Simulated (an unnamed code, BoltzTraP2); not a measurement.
System: CsNaI2 (invented, CuAu-ordered zincblende type), space group P-4m2.

```xyz
4
Lattice="5.6545 0.0000 0.0000 0.0000 5.6545 0.0000 0.0000 0.0000 7.7130" Properties=species:S:1:pos:R:3 pbc="T T T"
Na    0.0000    0.0000    0.0000
Cs    2.8273    2.8273    3.8565
I     0.0000    2.8273    1.4085
I     2.8273    0.0000    6.3044
```

Level of theory: DFT PBE, scalar-relativistic, plane waves, PAW, in the unnamed code. Run with cutoff 420 eV, 4×4×4 k-mesh, Gaussian occupations, smearing width 0.01 eV, band mesh 10×10×8. Semilocal functionals usually give gaps that are too small, and light masses that are too light along with them. Spin–orbit coupling is left out, which can shift and split bands of the heavier elements. The structure was built on a prototype and is not known to exist; its stability against other structures was not tested.

**Question.** Give the electronic bands at this level of theory.

The 52 valence electrons fill 26 bands exactly, which allows a gap. The path shows an indirect gap of 3.34 eV (valence top at M, conduction bottom at Γ). The least direct gap is 3.56 eV.

The electronic bands at the labelled points (eV, zero at the Fermi level of the run; v1 is the highest filled band, c1 the lowest empty one):

| point | v4 | v3 | v2 | v1 | c1 | c2 | c3 | c4 |
| --- | --- | --- | --- | --- | --- | --- | --- | --- |
| Γ | -2.29 | -1.96 | -1.89 | -1.89 | 1.67 | 3.02 | 3.79 | 4.54 |
| halfway | -2.26 | -1.99 | -1.91 | -1.90 | 2.26 | 3.32 | 4.02 | 4.32 |
| X | -2.23 | -1.97 | -1.95 | -1.91 | 3.29 | 3.35 | 3.76 | 4.40 |
| halfway | -2.28 | -2.10 | -1.98 | -1.73 | 3.30 | 3.42 | 3.84 | 4.26 |
| M | -2.19 | -2.09 | -2.09 | -1.67 | 3.28 | 3.45 | 3.45 | 5.14 |
| halfway | -2.33 | -2.10 | -1.94 | -1.77 | 2.74 | 3.47 | 4.07 | 4.12 |
| Γ | -2.29 | -1.96 | -1.89 | -1.89 | 1.67 | 3.02 | 3.79 | 4.54 |
| halfway | -2.32 | -2.06 | -1.85 | -1.85 | 2.00 | 3.14 | 3.82 | 4.32 |
| Z | -2.35 | -2.18 | -1.82 | -1.82 | 2.75 | 2.78 | 3.82 | 4.28 |
| halfway | -2.29 | -2.04 | -1.86 | -1.82 | 2.89 | 3.21 | 4.07 | 4.27 |
| R | -2.22 | -1.97 | -1.92 | -1.79 | 3.06 | 3.77 | 4.06 | 4.20 |
| halfway | -2.31 | -2.03 | -2.00 | -1.83 | 3.37 | 3.73 | 3.84 | 4.44 |
| A | -2.20 | -2.08 | -2.08 | -1.96 | 3.44 | 3.50 | 3.50 | 5.14 |
| halfway | -2.32 | -2.06 | -1.90 | -1.83 | 3.19 | 3.48 | 4.11 | 4.24 |
| Z | -2.35 | -2.18 | -1.82 | -1.82 | 2.75 | 2.78 | 3.82 | 4.28 |
| jump to X | -2.23 | -1.97 | -1.95 | -1.91 | 3.29 | 3.35 | 3.76 | 4.40 |
| halfway | -2.22 | -1.96 | -1.92 | -1.86 | 3.18 | 3.49 | 3.93 | 4.32 |
| R | -2.22 | -1.97 | -1.92 | -1.79 | 3.06 | 3.77 | 4.06 | 4.20 |
| jump to M | -2.19 | -2.09 | -2.09 | -1.67 | 3.28 | 3.45 | 3.45 | 5.14 |
| halfway | -2.23 | -2.09 | -2.09 | -1.78 | 3.36 | 3.48 | 3.48 | 5.14 |
| A | -2.20 | -2.08 | -2.08 | -1.96 | 3.44 | 3.50 | 3.50 | 5.14 |

Measured cost of this study's runs, whether or not they are used above (CsNaI2, 4 atoms), all on 2 threads of Arm Neoverse V2, shared host:

| program | run | level | k-mesh | cutoff | dense mesh | runs | wall time |
| --- | --- | --- | --- | --- | --- | --- | --- |
| unnamed code | SCF | PBE | 4×4×2 | 420 eV | – | 1 | 3 s |
| unnamed code | cell relaxation | PBE | 4×4×4 | 420 eV | – | 3 | 25 to 61 s each |
| unnamed code | SCF, dense-mesh levels and bands, from a saved state | PBE | 4×4×4 | 420 eV | 10×10×8 | 1 | 54 s |
| unnamed code | SCF and states at listed k-points, from a saved state | PBE | 4×4×4 | 420 eV | – | 1 | 66 s |
| BoltzTraP2 | BoltzTraP2 interpolation and integration | PBE | – | – | 10×10×8 | 1 | 3.4 s |
| unnamed code | relaxation of atoms and states at listed k-points | PBE | 4×4×4 | 420 eV | – | 6 | 17 to 28 s each |
| unnamed code | DFPT phonons | PBE | 4×4×4 | 420 eV | – | 1 | 3 min |
| unnamed code | SCF | LDA | 4×4×4 | 420 eV | – | 1 | 6.5 s |
| unnamed code | SCF, dense-mesh levels and bands, from a saved state | LDA | 4×4×4 | 420 eV | 10×10×8 | 1 | 54 s |
| unnamed code | SCF and states at listed k-points, from a saved state | LDA | 4×4×4 | 420 eV | – | 1 | 67 s |
| BoltzTraP2 | BoltzTraP2 interpolation and integration | LDA | – | – | 10×10×8 | 1 | 3 s |

[Launcher and loader lines and one remark on files are left out of these logs.]

[Logs are printed without paths, hosts, clocks, repeated set-up lines and the standing remarks that a program may print on its own settings, such as how far it seeks lower states.]

[Hosts, paths, dates, database ids (printed as entryN), source tags and the programs' standing remarks are cut or masked in the printed files.]
